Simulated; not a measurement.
# Hf2CS2 MXene monolayer in a perpendicular field, part 4 of 4

What dipole does a perpendicular field induce in the Hf2CS2 MXene monolayer? A positive field points along +c.

Plane-wave DFT, PBE-D3(BJ), built-in PAW (the session's first sound run).

So far, work function, upper face (eV): step 3 (single point, field 0, PBE D3(BJ)) 6.14; step 12 (PBE spin-orbit, k-mesh 12×12×1, other threshold) 6.21.

### Step 14. Varying the input

This step: plane-wave DFT, PBE-D3(BJ), built-in PAW, but for the change named below.

A run with a changed input: it repeats the earlier run at 0.1 V/Å with magnetization to spin_polarized: true and scf.algorithm to density_mixing.

input.yaml

```yaml
crystal:
  lattice:
    - [3.4097657361, 0.0, 0.0]
    - [-1.7048828681, 2.9529437484, 0.0]
    - [0.0, 0.0, 23.7552391601]
  atoms:
    - { symbol: S, position: [0.3333333333, 0.6666666667, 0.3788637925] }
    - { symbol: Hf, position: [0.6666666667, 0.3333333333, 0.44453726] }
    - { symbol: C, position: [0.0, 0.0, 0.5] }
    - { symbol: Hf, position: [0.3333333333, 0.6666666667, 0.55546274] }
    - { symbol: S, position: [0.6666666667, 0.3333333333, 0.6211362075] }
kpoints:
  mp_grid: { grid: [18, 18, 1] }
  band_path:
    path: [[0, 0, 0], [0.5, 0, 0], [0.33333333, 0.33333333, 0], [0, 0, 0]]
    npoints: 16
hamiltonian:
  xc: pbe
  dispersion: d3bj
scf:
  occupations: { method: fermi_dirac, width: 0.05 }
  convergence: { dr2_threshold: 1.0e-10 }
  algorithm: density_mixing
efield:
  axis: 3
  dipole_correction: true
  ramp_position: 0.97
  ramp_width: 0.06
  amplitude: 0.1
output:
  write_potential: true
  write_density: true
  volumetric_format: npy
magnetization:
  spin_polarized: true
```

On the command line:

```sh
dft run input.yaml --threads 4 --pin off --max-ram 6144MiB --backend cpu --events-out ev --progress --plain --runs-dir out
```

Numbers of over 12 decimals in the logs are rounded to 6 here.

The log of the run:

```text
[...]
Crystal: 5 atoms, lattice volume = 239.188 Å³
Basis set: ecut = 420 eV, 4687 PW (Γ)
Bands: 41, of which v1, the nominal top of the filled ones, is band 34 counted from 1 (33 counted from 0)
Symmetry: 6 space group operations
k-points: 37 of 324 (time reversal used)
[...]
SCF iter   1: F=—  HF=-33508.273989 eV  |F-HF|=—  |Δ(HF+E_count)|=         —  Δρ=2.81e-2 (↑2.81e-2 ↓2.81e-2)  dr2=1.26e1  dr2_m=0.00e0  M=0.000 μB ∫|m|=0.000 μB  β_m=0.30  ethr=3.10e-3  p=0.044 e·Å  D=3.32e-2 V/Å  ΔV_dip=-0.79 eV  dr2_dipole=1.61e-4  V_vac-E_F(+/−)=8.60/7.24 eV  ⟨swp⟩=8.8  Hψ=6888  notcnv=0  defer=3
[...]
spin=Collinear: Resta preconditioning applied to the charge; magnetization (m = ρ↑ − ρ↓) channel mixes plain (no charge-response kernel on spin).
SCF iter   2: F=—  HF=-33505.587075 eV  |F-HF|=—  |Δ(HF+E_count)|=    2.69e0  Δρ=1.05e-2 (↑1.05e-2 ↓1.05e-2)  dr2=1.41e0  dr2_m=0.00e0  M=0.000 μB ∫|m|=0.000 μB  β_m=0.36  ethr=3.10e-3  p=0.041 e·Å  D=3.12e-2 V/Å  ΔV_dip=-0.74 eV  dr2_dipole=1.06e-4  V_vac-E_F(+/−)=7.76/6.35 eV  ⟨swp⟩=3.4  Hψ=2675  notcnv=0  defer=65
[...]
spin=Collinear: LDOS preconditioning applied to the charge; magnetization (m = ρ↑ − ρ↓) channel mixes plain (no charge-response kernel on spin).
density mixer auto → msr1: a metal under ldos (density of states about μ 0.29 of a free-electron gas's, 46 screened modes)
SCF iter   3: F=—  HF=-33503.549778 eV  |F-HF|=—  |Δ(HF+E_count)|=    2.04e0  Δρ=1.08e-2 (↑9.07e-3 ↓1.08e-2)  dr2=3.10e-1  dr2_m=1.65e-1  M=1.955 μB ∫|m|=1.955 μB  ethr=2.07e-3  p=0.042 e·Å  D=3.15e-2 V/Å  ΔV_dip=-0.75 eV  dr2_dipole=1.47e-3  V_vac-E_F(+/−)=6.68/5.28 eV  ⟨swp⟩=2.8  Hψ=2492  notcnv=0  defer=60
[...]
SCF iter  14: F=-33505.270066 eV  HF=-33505.270066 eV  |F-HF|=2.18e-11  |Δ(HF+E_count)|=  8.73e-11  Δρ=4.27e-8 (↑4.27e-8 ↓4.27e-8)  dr2=1.20e-11  dr2_m=0.00e0  M=0.000 μB ∫|m|=0.000 μB  ethr=1.00e-12  p=0.042 e·Å  D=3.19e-2 V/Å  ΔV_dip=-0.76 eV  dr2_dipole=2.61e-13  V_vac-E_F(+/−)=6.81/5.42 eV  ⟨swp⟩=10.6  Hψ=5139  notcnv=0
SCF 1 converged in 14 iterations: F = -33505.270066 eV  dr2 = 1.20e-11
[...]
SCF converged after 14 iterations
Magnetization: 0.0000 μB (34.0000 up, 34.0000 down)
Absolute magnetization: 0.0000 μB (∫|ρ↑−ρ↓|)
[...]
Per-site moments (μB) at R_I (Å): [(0.0, 1.036137), (0.0, 0.977145), (0.0, 0.977145), (0.0, 0.977145), (0.0, 1.036137)]
Free energy (F): -33505.270066 eV
[...]
Internal energy: -33505.263801 eV  (E = F + TS)
E sigma→0 (E₀):  -33505.266934 eV
Entropy (-TS):   -0.006265 eV (-1.253 meV/atom)
Fermi energy:    0.870952 eV
Dipole field:    D = 0.031856 V/Å  (p = 0.042109 e·Å, saw-weighted, corrected)
Work function:   not extracted (applied field tilts the vacuum); planar V_es + V_field profile in the machine report
[...]
--- Band table (eV; the first three rows and the last of 74) ---
  k-point 0 ↑: bands = [... 30 lower, -0.3680, 0.2481, 1.3552, 1.3552, 2.4943, 2.4943, 2.7518, 4.3239, ... 3 higher]
  k-point 1 ↑: bands = [... 30 lower, -0.3709, 0.3939, 0.9737, 1.1659, 2.4834, 2.6802, 2.8959, 4.3090, ... 3 higher]
  k-point 2 ↑: bands = [... 30 lower, -0.3879, 0.2024, 0.5063, 0.8147, 2.2448, 3.0200, 3.2342, 4.2478, ... 3 higher]
  k-point 36 ↓: bands = [... 30 lower, -1.5830, -1.3138, -1.2687, -1.2459, 3.7969, 3.7975, 3.8448, 5.5899, ... 3 higher]
```

Elapsed: 14 s, on 4 threads of Intel Xeon Platinum 8488C (Sapphire Rapids), shared host; peak memory 1.1 GiB; 53 s of CPU time.

This step gave:

```yaml
energy_at_zero_smearing: -33505.2669 eV
dipole_along_the_normal: 0.04211 e·Å
```

Deep bands are left out, so band numbers here count from the lowest band kept and differ from the log's. Electronic bands along the path, in eV, zero at the Fermi level; # counts the bands kept:

```tsv
point	up #7	up #8	up #9	up #10	down #7	down #8	down #9	down #10
Γ	-0.62	0.48	0.48	1.62	-0.62	0.48	0.48	1.62
halfway	-1.44	-0.78	-0.65	0.48	-1.44	-0.78	-0.65	0.48
M	-1.61	-1.19	-0.62	-0.24	-1.61	-1.19	-0.62	-0.24
halfway	-2.17	-2.06	-1.43	1.13	-2.17	-2.06	-1.43	1.13
K	-2.18	-2.14	-2.12	2.93	-2.18	-2.14	-2.12	2.93
halfway	-1.76	-1.47	-1.01	1.65	-1.76	-1.47	-1.01	1.65
Γ	-0.62	0.48	0.48	1.62	-0.62	0.48	0.48	1.62
```

```tsv
quantity	this run	earlier run	difference
dipole along the normal (e·Å)	0.04211	0.04211	-9.2e-8
```

The dipole moves by under 0.5 % or 5e-5 e·Å. The run took 14 SCF cycles against 13.

Of the bands kept, 6 cross the Fermi level on this path, both spins counted.

### Step 15. The same run with other settings: efield.amplitude = -0.1

This step: plane-wave DFT, PBE-D3(BJ), built-in PAW.

Another changed input: it repeats the earlier run at 0.1 V/Å with efield.amplitude from 0.1 to -0.1.

Changes to input.yaml since step 14:

```diff
@@ -22,3 +22,2 @@
   convergence: { dr2_threshold: 1.0e-10 }
-  algorithm: density_mixing
 efield:
@@ -28,3 +27,3 @@
   ramp_width: 0.06
-  amplitude: 0.1
+  amplitude: -0.1
 output:
@@ -33,3 +32 @@
   volumetric_format: npy
-magnetization:
-  spin_polarized: true
```

The log of the run:

```text
[...]
Crystal: 5 atoms, lattice volume = 239.188 Å³
Basis set: ecut = 420 eV, 4687 PW (Γ)
Bands: 41, of which v1, the nominal top of the filled ones, is band 34 counted from 1 (33 counted from 0)
Symmetry: 6 space group operations
k-points: 37 of 324 (time reversal used)
[...]
SCF iter   1: F=—  HF=-33508.274091 eV  |F-HF|=—  |Δ(HF+E_count)|=         —  Δρ=5.62e-2  dr2=1.26e1  ethr=3.10e-3  p=-0.044 e·Å  D=-3.32e-2 V/Å  ΔV_dip=0.79 eV  dr2_dipole=1.47e-4  V_vac-E_F(+/−)=7.24/8.62 eV  ⟨swp⟩=8.8  Hψ=6896  notcnv=0  defer=3
[...]
SCF iter  13: F=-33505.270066 eV  HF=-33505.270066 eV  |F-HF|=1.02e-10  |Δ(HF+E_count)|=  2.91e-11  Δρ=1.67e-7  dr2=3.67e-11  ethr=1.00e-12  p=-0.042 e·Å  D=-3.19e-2 V/Å  ΔV_dip=0.76 eV  dr2_dipole=5.14e-13  V_vac-E_F(+/−)=5.42/6.83 eV  ⟨swp⟩=12.0  Hψ=7947  notcnv=0
SCF 1 converged in 13 iterations: F = -33505.270066 eV  dr2 = 3.67e-11
[...]
SCF converged after 13 iterations
Free energy (F): -33505.270066 eV
[...]
Internal energy: -33505.263801 eV  (E = F + TS)
E sigma→0 (E₀):  -33505.266934 eV
Entropy (-TS):   -0.006265 eV (-1.253 meV/atom)
Fermi energy:    0.870952 eV
Dipole field:    D = -0.031856 V/Å  (p = -0.042109 e·Å, saw-weighted, corrected)
Work function:   not extracted (applied field tilts the vacuum); planar V_es + V_field profile in the machine report
[...]
--- Band table (eV; the first three rows and the last of 37) ---
  k-point 0: bands = [... 30 lower, -0.3680, 0.2481, 1.3552, 1.3552, 2.4943, 2.4943, 2.7518, 4.3239, ... 3 higher]
  k-point 1: bands = [... 30 lower, -0.3709, 0.3939, 0.9737, 1.1659, 2.4834, 2.6802, 2.8959, 4.3090, ... 3 higher]
  k-point 2: bands = [... 30 lower, -0.3879, 0.2024, 0.5063, 0.8147, 2.2448, 3.0200, 3.2342, 4.2478, ... 3 higher]
  k-point 36: bands = [... 30 lower, -1.5830, -1.3138, -1.2687, -1.2458, 3.7969, 3.7975, 3.8448, 5.5899, ... 3 higher]
```

The job ended after 12 s (4 threads; peak memory 0.81 GiB; 46 s of CPU time).

Numbers from this step:

```
dipole along the normal : -0.04211 e·Å
```

Electronic bands along the path, in eV, zero at the Fermi level:

```tsv
point	band 31	band 32	band 33	band 34	band 35	band 36	band 37	band 38
Γ	-1.24	-0.62	0.48	0.48	1.62	1.62	1.88	3.45
halfway	-1.84	-1.44	-0.78	-0.65	0.48	3.04	3.17	3.20
M	-2.63	-1.61	-1.19	-0.62	-0.24	2.77	4.74	5.01
halfway	-2.59	-2.17	-2.06	-1.43	1.13	3.61	3.99	4.22
K	-2.45	-2.18	-2.14	-2.12	2.93	2.93	2.97	4.72
halfway	-1.88	-1.76	-1.47	-1.01	1.65	1.77	3.76	4.17
Γ	-1.24	-0.62	0.48	0.48	1.62	1.62	1.88	3.45
```

```tsv
quantity	this run	earlier run	difference
dipole along the normal (e·Å)	-0.04211	0.04211	-0.084
```

The applied field differs, and the slope found earlier predicts a dipole of -0.0421 e·Å; this run gives -0.0421 e·Å, in line with it.

### Step 16. Outcome

| Item | Value |
| --- | --- |
| gap without field | none |
| work function, upper face | 6.14 eV |
| equivalent conductor thickness, atoms held | 7.57 Å |
| equivalent conductor thickness, atoms relaxed | 7.70 Å |

In words: The induced dipole equals that of a perfect conductor 7.57 Å thick, while the outer atoms lie 5.76 Å apart. Letting the atoms follow the field adds 0.14 Å to the equivalent conductor thickness: the ionic part of the response. There is no gap over 0.03 eV, with or without the field. The main runs have no spin polarisation; a magnetic state could lie lower and would change these results. The field series itself is without spin-orbit coupling. The MXene's terminations sit over the metal atoms of its far layer; the site over carbon or nitrogen, which some compounds prefer, was not run.

[Logs are printed without paths, hosts, clocks, repeated set-up lines and the standing remarks that a program may print on its own settings, such as how far it seeks lower states.]

[Hosts, paths, dates, database ids (printed as entryN), source tags and the programs' standing remarks are cut or masked in the printed files.]

[Maps of the electrostatic potential energy from the program leave out the sawtooth potential of an applied field or a dipole correction, so their vacuum need not be flat; planar profiles and work functions include it.]
